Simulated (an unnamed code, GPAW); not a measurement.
## Work function of S/V(110) at several levels

How far do functional and basis move the work function of S/V(110)?

Program: GPAW 26.7.0 and the unnamed code. Level of theory: GPAW, PAW setups; slab in vacuum, in the first sound run; inputs show where later runs differ. Results are calculated unless marked as measured.

Report form: the programs' logs are mostly left out.

### Step 1. Starting point

The cell holds 5 atoms: 4 V and 1 S. Its edges and angles: a = 2.615 Å, b = 2.615 Å, c = 26.656 Å, α = 90.0°, β = 90.0°, γ = 70.5°. Vacuum lies along c.

As a file:

```cif
data_structure
_symmetry_space_group_name_H-M 'P 1'
_symmetry_Int_Tables_number 1
_cell_length_a 2.6154
_cell_length_b 2.6154
_cell_length_c 26.6555
_cell_angle_alpha 90.000
_cell_angle_beta 90.000
_cell_angle_gamma 70.529
_cell_volume 171.90
loop_
_atom_site_label
_atom_site_type_symbol
_atom_site_fract_x
_atom_site_fract_y
_atom_site_fract_z
_atom_site_occupancy
V1 V 0.00000 0.00000 0.33764 1
V2 V 0.50000 0.50000 0.41775 1
V3 V 0.00000 0.00000 0.49787 1
V4 V 0.50000 0.50000 0.57798 1
S5 S 0.00000 0.00000 0.66236 1
```

### Step 2. Relaxation

Forces are removed first; all later runs use this geometry. The lowest 2 atoms are held at bulk positions and keep their forces.

run.py reads:

```python
import json
import numpy as np
from ase import Atoms
from ase.constraints import FixAtoms
from ase.optimize import BFGS
from gpaw import GPAW, PW

slab = Atoms(
    ['V', 'V', 'V', 'V', 'S'],
    positions=[
        [0.00000, 0.00000, 9.00000],
        [2.13546, 0.00000, 11.13546],
        [0.00000, 0.00000, 13.27092],
        [2.13546, 0.00000, 15.40639],
        [0.00000, 0.00000, 17.65552]],
    cell=[[2.13546, -1.51, 0.0], [2.13546, 1.51, 0.0], [0.0, 0.0, 26.65552]],
    pbc=[True, True, False])

slab.calc = GPAW(mode=PW(400), xc='PBE', kpts={'size': (13, 13, 1), 'gamma': True},
                 occupations={'name': 'fermi-dirac', 'width': 0.1}, nbands='160%',
                 convergence={'density': 0.0001}, maxiter=200,
                 poissonsolver={'dipolelayer': 'xy'},
                 symmetry={'tolerance': 1e-3, 'extra_ids': [1, 1, 0, 0, 0]}, txt='slab.txt')
result = {}
slab.set_constraint(FixAtoms([0, 1]))
path = []
opt = BFGS(slab, maxstep=0.2)
opt.attach(lambda: path.append((slab.get_potential_energy(), slab.positions.tolist(), slab.get_forces().tolist())))
result['relaxed'] = bool(opt.run(fmax=0.05, steps=30))
result['path'] = path
energy = slab.get_potential_energy()
fermi = slab.calc.get_fermi_level()
v = slab.calc.get_electrostatic_potential().mean((0, 1)) - fermi
n = slab.calc.get_pseudo_density().mean((0, 1))
L = slab.cell[2, 2]
z = np.arange(len(v)) * L / len(v)
low, high = slab.positions[:, 2].min(), slab.positions[:, 2].max()
below, above = np.interp([low - 6.8, high + 6.8], z, v)
slopes = [np.interp(x, z, np.gradient(v, z)) for x in (low - 6.8, high + 6.8)]
eps = np.array([[slab.calc.get_eigenvalues(k, s) for k in range(len(slab.calc.get_ibz_k_points()))]
                for s in range(slab.calc.get_number_of_spins())]) - fermi
top, bottom = eps[eps < 0].max(), eps[eps > 0].min()
dipole = slab.get_dipole_moment()[2]
print(f'energy {energy:.4f} eV, Fermi level {fermi:.4f} eV, dipole {dipole:.5f} e A')
print(f'potential 6.8 A off the faces, from the Fermi level: lower {below:.4f} eV, upper {above:.4f} eV')
print(f'slope of the potential there: lower {slopes[0]:.5f}, upper {slopes[1]:.5f} eV/A')
print(f'nearest levels on the mesh: {top:.4f} and {bottom:.4f} eV')
print('magnetic moment', round(slab.get_magnetic_moment(), 3))
result.update(energy=energy, fermi=fermi, dipole=dipole, below=below, above=above, slopes=slopes, edges=[top, bottom],
              z=z.tolist(), v=v.tolist(), n=n.tolist(), positions=slab.positions.tolist(),
              forces=slab.get_forces(apply_constraint=False).tolist(), moments=slab.get_magnetic_moments().tolist())
json.dump(result, open('result.json', 'w'))
```

Started as:

```
$ OMP_NUM_THREADS=1 OPENBLAS_NUM_THREADS=1 python run.py
```

Elapsed: 58 min, on 1 thread of Arm Neoverse V2, shared host; peak memory 0.32 GiB.

This run has no spin polarisation, although V can carry a moment.

The steps of the relaxation:

```
step  energy less that of the first step (eV)  largest force (eV/Å)
   1                                   0.0000                1.7526
   2                                  -0.0772                1.7319
   3                                  -0.5091                0.7870
   4                                  -0.5042                1.2401
   5                                  -0.5354                0.4726
   6                                  -0.5449                0.4162
   7                                  -0.5769                0.5525
   8                                  -0.5856                0.3096
   9                                  -0.5888                0.2628
  10                                  -0.6079                0.5246
  11                                  -0.6248                0.5862
  12                                  -0.6549                0.3500
  13                                  -0.6594                0.1062
  14                                  -0.6596                0.0169
```

The atoms that moved most (Å):

```
atom     dx     dy      dz  length
  S5  0.000  0.000  -0.605   0.605
  V4  0.000  0.000  -0.098   0.098
  V3  0.000  0.000  -0.077   0.077
```

Final coordinates:

```xyz
5
Lattice="2.1355 -1.5100 0.0000 2.1355 1.5100 0.0000 0.0000 0.0000 26.6555" Properties=species:S:1:pos:R:3
V     0.0000    0.0000    9.0000
V     2.1355    0.0000   11.1355
V     0.0000    0.0000   13.1942
V     2.1355    0.0000   15.3081
S     0.0000    0.0000   17.0509
```

This step gave:

```
dipole along the normal                    : 0.01332 e·Å
levels nearest the Fermi level on the mesh : -0.007877, 0.002007 eV from the Fermi level
upper work function                        : 4.387 eV
lower work function                        : 4.783 eV
```

Electrostatic potential energy of an electron (without an applied field's), less the Fermi level, planar mean against z:

z (Å), electrostatic potential energy of an electron (without an applied field's), less the Fermi level, planar mean (eV) and a bar from the least value:
```
      0.0        4.6 ##############################
      0.5        4.8 ##############################
      1.0        4.8 ##############################
      1.5        4.8 ##############################
      2.0        4.8 ##############################
      2.5        4.8 ##############################
      3.0        4.8 ##############################
      3.5        4.8 ##############################
      4.0        4.8 ##############################
      4.5        4.8 ##############################
      5.0        4.8 ##############################
      5.5        4.8 ##############################
      6.0        4.7 ##############################
      6.5        4.6 ##############################
      7.0        4.2 #############################
      7.5        3.0 ############################
      8.0       -0.3 #########################
      8.5       -9.6 #################
      9.0      -19.7 #######
      9.5       -9.1 #################
     10.0       -1.2 ########################
     10.5       -5.7 ####################
     11.0      -18.6 ########
     11.5      -12.9 ##############
     12.0       -2.4 #######################
     12.5       -4.6 #####################
     13.0      -17.5 #########
     13.5      -14.7 ############
     14.0       -2.9 #######################
     14.5       -2.8 #######################
     15.0      -15.0 ############
     15.5      -18.5 ########
     16.0       -6.8 ###################
     16.5       -9.1 #################
     17.0      -27.5 
     17.5      -11.0 ###############
     18.0        1.0 ##########################
     18.5        3.7 #############################
     19.0        4.2 ##############################
     19.5        4.4 ##############################
     20.0        4.4 ##############################
     20.5        4.4 ##############################
     21.0        4.4 ##############################
     21.5        4.4 ##############################
     22.0        4.4 ##############################
     22.5        4.4 ##############################
     23.0        4.4 ##############################
     23.5        4.4 ##############################
     24.0        4.4 ##############################
     24.5        4.4 ##############################
     25.0        4.4 ##############################
     25.5        4.4 ##############################
     26.0        4.4 ##############################
     26.5        4.5 ##############################
```

The pseudo valence density, planar mean oscillates, so the rows of the table below give means over windows of 2.13 Å about each position, cut where the curve ends. Its maxima inside the range that stand out by 2 % of the span (Å: e/Å³): 9.0: 2.31, 11.1: 2.29, 13.2: 2.31, 15.4: 2.30, 16.6: 0.603, 17.3: 0.541. Its minima: 10.0: 0.269, 12.2: 0.291, 14.3: 0.277, 16.2: 0.441, 17.1: 0.493.

Pseudo valence density, planar mean against z; means over each step:

z (Å), pseudo valence density, planar mean (e/Å³) and a bar:
```
     3.19       0.00 
     5.32       0.00 
     7.46       0.11 ###
     9.58       0.95 ############################
    11.71       0.98 #############################
    13.84       0.96 ############################
    15.97       1.01 ##############################
    18.11       0.22 #######
    20.23       0.00 
    22.36       0.00
```

The relaxation lowered the energy of the cell by 0.660 eV (energies extrapolated to zero smearing; the optimiser's log prints free energies). The largest force left on a free atom is 0.017 eV/Å.

### Step 3. The slab's potential

With the geometry fixed, the planar mean of the potential gives the vacuum level on each side.

run.py, as its differences from that of step 2:

```diff
@@ -3,4 +3,2 @@
 from ase import Atoms
-from ase.constraints import FixAtoms
-from ase.optimize import BFGS
 from gpaw import GPAW, PW
@@ -12,5 +10,5 @@
         [2.13546, 0.00000, 11.13546],
-        [0.00000, 0.00000, 13.27092],
-        [2.13546, 0.00000, 15.40639],
-        [0.00000, 0.00000, 17.65552]],
+        [0.00000, 0.00000, 13.19423],
+        [2.13546, -0.00000, 15.30814],
+        [0.00000, -0.00000, 17.05091]],
     cell=[[2.13546, -1.51, 0.0], [2.13546, 1.51, 0.0], [0.0, 0.0, 26.65552]],
@@ -20,12 +18,6 @@
                  occupations={'name': 'fermi-dirac', 'width': 0.1}, nbands='160%',
-                 convergence={'density': 0.0001}, maxiter=200,
+                 convergence={'density': 1e-05}, maxiter=200,
                  poissonsolver={'dipolelayer': 'xy'},
-                 symmetry={'tolerance': 1e-3, 'extra_ids': [1, 1, 0, 0, 0]}, txt='slab.txt')
+                 symmetry={'tolerance': 1e-3}, txt='slab.txt')
 result = {}
-slab.set_constraint(FixAtoms([0, 1]))
-path = []
-opt = BFGS(slab, maxstep=0.2)
-opt.attach(lambda: path.append((slab.get_potential_energy(), slab.positions.tolist(), slab.get_forces().tolist())))
-result['relaxed'] = bool(opt.run(fmax=0.05, steps=30))
-result['path'] = path
 energy = slab.get_potential_energy()
```

The job ended after 5.2 min (1 thread; peak memory 0.31 GiB).

Numbers from this step:

* dipole along the normal: 0.01412 e·Å
* levels nearest the Fermi level on the mesh: -0.007909, 0.001992 eV from the Fermi level
* upper work function: 4.388 eV

The electrostatic potential energy of an electron (without an applied field's), less the Fermi level, planar mean oscillates, so the rows of the table below give means over windows of 2.13 Å about each position, cut where the curve ends. Its maxima inside the range that stand out by 2 % of the span (Å: eV): 10.0: -1.08, 12.2: -1.56, 14.3: -1.29, 16.2: -5.28. Its minima: 9.0: -19.8, 11.1: -19.7, 13.2: -19.8, 15.4: -20.5, 17.1: -28.3.

Table of electrostatic potential energy of an electron (without an applied field's), less the Fermi level, planar mean by z; means over each step:

z (Å), electrostatic potential energy of an electron (without an applied field's), less the Fermi level, planar mean (eV) and a bar from the least value:
```
     1.06        4.8 ##############################
     3.19        4.8 ##############################
     5.32        4.8 ##############################
     7.46        1.4 #########################
     9.58       -9.4 ########
    11.71       -9.7 #######
    13.84       -9.5 ########
    15.97      -14.3 
    18.11       -3.5 #################
    20.23        4.4 #############################
    22.36        4.4 #############################
    24.50        4.4 #############################
```

The pseudo valence density, planar mean oscillates, so the rows of the table below give means over windows of 2.13 Å about each position, cut where the curve ends. Its maxima inside the range that stand out by 2 % of the span (Å: e/Å³): 9.0: 2.31, 11.1: 2.29, 13.2: 2.31, 15.4: 2.30, 16.6: 0.603, 17.3: 0.541. Its minima: 10.0: 0.269, 12.2: 0.291, 14.3: 0.277, 16.2: 0.441, 17.1: 0.493.

Table of pseudo valence density, planar mean by z; means over each step:

z (Å), pseudo valence density, planar mean (e/Å³) and a bar:
```
     3.19       0.00 
     5.32       0.00 
     7.46       0.11 ###
     9.58       0.95 ############################
    11.71       0.98 #############################
    13.84       0.96 ############################
    15.97       1.01 ##############################
    18.11       0.22 #######
    20.23       0.00 
    22.36       0.00
```

Force by atom:

```
atom  x (eV/Å)  y (eV/Å)  z (eV/Å)   size
  V1     0.000     0.000     0.427  0.427
  V2     0.000     0.000    -0.457  0.457
  V3     0.000     0.000     0.000  0.000
  V4     0.000     0.000     0.007  0.007
  S5     0.000     0.000     0.024  0.024
```

The potential is flat to 6.5e-5 eV/Å where it is read, so the vacuum is wide enough.

### Step 4. Self-consistent run: xc = "RPBE"

The same geometry under RPBE, to see how far the functional moves the levels against the vacuum.

run.py, as its differences from that of step 3:

```diff
@@ -16,3 +16,3 @@
 
-slab.calc = GPAW(mode=PW(400), xc='PBE', kpts={'size': (13, 13, 1), 'gamma': True},
+slab.calc = GPAW(mode=PW(400), xc='RPBE', kpts={'size': (13, 13, 1), 'gamma': True},
                  occupations={'name': 'fermi-dirac', 'width': 0.1}, nbands='160%',
```

Wall time 5.2 min (1 thread); peak memory 0.31 GiB.

Numbers from this step:

```yaml
dipole_along_the_normal: 0.01351 e·Å
levels_nearest_the_fermi_level_on_the_mesh: -0.008218, 0.004180 eV from the Fermi level
upper_work_function: 4.284 eV
lower_work_function: 4.662 eV
```

The electrostatic potential energy of an electron (without an applied field's), less the Fermi level, planar mean oscillates, so the rows of the table below give means over windows of 2.13 Å about each position, cut where the curve ends. Its maxima inside the range that stand out by 2 % of the span (Å: eV): 10.0: -1.20, 12.2: -1.68, 14.3: -1.40, 16.2: -5.39. Its minima: 9.0: -19.9, 11.1: -19.7, 13.2: -19.9, 15.4: -20.6, 17.1: -28.4.

Electrostatic potential energy of an electron (without an applied field's), less the Fermi level, planar mean against z; means over each step:

```
z (Å)  electrostatic potential energy of an electron (without an applied field's), less the Fermi level, planar mean (eV)
 1.06                                                                                                                4.65
 3.19                                                                                                                4.66
 5.32                                                                                                                4.63
 7.46                                                                                                                1.31
 9.58                                                                                                               -9.46
11.71                                                                                                               -9.78
13.84                                                                                                               -9.57
15.97                                                                                                               -14.4
18.11                                                                                                               -3.60
20.23                                                                                                                4.27
22.36                                                                                                                4.28
24.50                                                                                                                4.28
```

The pseudo valence density, planar mean oscillates, so the rows of the table below give means over windows of 2.13 Å about each position, cut where the curve ends. Its maxima inside the range that stand out by 2 % of the span (Å: e/Å³): 9.0: 2.31, 11.1: 2.29, 13.2: 2.31, 15.4: 2.30, 16.6: 0.604, 17.3: 0.540. Its minima: 10.0: 0.269, 12.2: 0.291, 14.3: 0.278, 16.2: 0.441, 17.1: 0.492.

Table of pseudo valence density, planar mean by z; means over each step:

z (Å), pseudo valence density, planar mean (e/Å³) and a bar:
```
     3.19       0.00 
     5.32       0.00 
     7.46       0.11 ###
     9.58       0.95 ############################
    11.71       0.98 #############################
    13.84       0.96 ############################
    15.97       1.01 ##############################
    18.11       0.22 #######
    20.23       0.00 
    22.36       0.00
```

Force by atom:

```
atom  x (eV/Å)  y (eV/Å)  z (eV/Å)   size
  V1     0.000     0.000     0.237  0.237
  V2     0.000     0.000    -0.473  0.473
  V3     0.000     0.000     0.017  0.017
  V4     0.000     0.000    -0.022  0.022
  S5     0.000     0.000     0.243  0.243
```

The upper face's work function is 4.284 eV, against 4.388 eV in the first plane-wave PBE run at this geometry.

### Step 5. Self-consistent run: xc = "revPBE"

The same geometry under revPBE, to see how far the functional moves the levels against the vacuum.

run.py, as its differences from that of step 4:

```diff
@@ -16,3 +16,3 @@
 
-slab.calc = GPAW(mode=PW(400), xc='RPBE', kpts={'size': (13, 13, 1), 'gamma': True},
+slab.calc = GPAW(mode=PW(400), xc='revPBE', kpts={'size': (13, 13, 1), 'gamma': True},
                  occupations={'name': 'fermi-dirac', 'width': 0.1}, nbands='160%',
```

Wall time 4.9 min (1 thread); peak memory 0.31 GiB.

This step gave:

* dipole along the normal: 0.01402 e·Å
* levels nearest the Fermi level on the mesh: -0.008508, 0.003671 eV from the Fermi level
* upper work function: 4.285 eV
* lower work function: 4.678 eV

The upper face's work function is 4.285 eV, against 4.388 eV in the first plane-wave PBE run at this geometry.

### Step 6. Self-consistent run: xc = "vdW-DF2"

The same geometry under vdW-DF2, to see how far the functional moves the levels against the vacuum (the van der Waals functionals take revPBE setups).

run.py, as its differences from that of step 5:

```diff
@@ -16,3 +16,3 @@
 
-slab.calc = GPAW(mode=PW(400), xc='revPBE', kpts={'size': (13, 13, 1), 'gamma': True},
+slab.calc = GPAW(mode=PW(400), xc='vdW-DF2', kpts={'size': (13, 13, 1), 'gamma': True},
                  occupations={'name': 'fermi-dirac', 'width': 0.1}, nbands='160%',
```

Elapsed: 5.4 min, on 1 thread; peak memory 0.44 GiB.

This step gave:

```yaml
dipole_along_the_normal: 0.007452 e·Å
levels_nearest_the_fermi_level_on_the_mesh: -4.58e-4, 0.002200 eV from the Fermi level
upper_work_function: 4.771 eV
lower_work_function: 4.979 eV
```

The upper face's work function is 4.771 eV, against 4.388 eV in the first plane-wave PBE run at this geometry.

### Step 7. Real-space grid: mode = "fd"

A real-space grid is a second complete basis, so it checks the plane-wave result.

run.py, as its differences from that of step 6:

```diff
@@ -3,3 +3,3 @@
 from ase import Atoms
-from gpaw import GPAW, PW
+from gpaw import GPAW
 
@@ -16,3 +16,3 @@
 
-slab.calc = GPAW(mode=PW(400), xc='vdW-DF2', kpts={'size': (13, 13, 1), 'gamma': True},
+slab.calc = GPAW(mode='fd', h=0.18, xc='PBE', kpts={'size': (13, 13, 1), 'gamma': True},
                  occupations={'name': 'fermi-dirac', 'width': 0.1}, nbands='160%',
```

Run time: 16 min. Hardware: 1 thread; peak memory 1.2 GiB.

Numbers from this step:

```
dipole along the normal                    : 0.01401 e·Å
levels nearest the Fermi level on the mesh : -0.007457, 8.39e-4 eV from the Fermi level
upper work function                        : 4.389 eV
lower work function                        : 4.782 eV
```

The upper face's work function is 4.389 eV, against 4.388 eV in the first plane-wave PBE run at this geometry.

[end of part 1 of 2]

[Logs are printed without paths, hosts, clocks, repeated set-up lines and the standing remarks that a program may print on its own settings, such as how far it seeks lower states.]

[Hosts, paths, dates, database ids (printed as entryN), source tags and the programs' standing remarks are cut or masked in the printed files.]
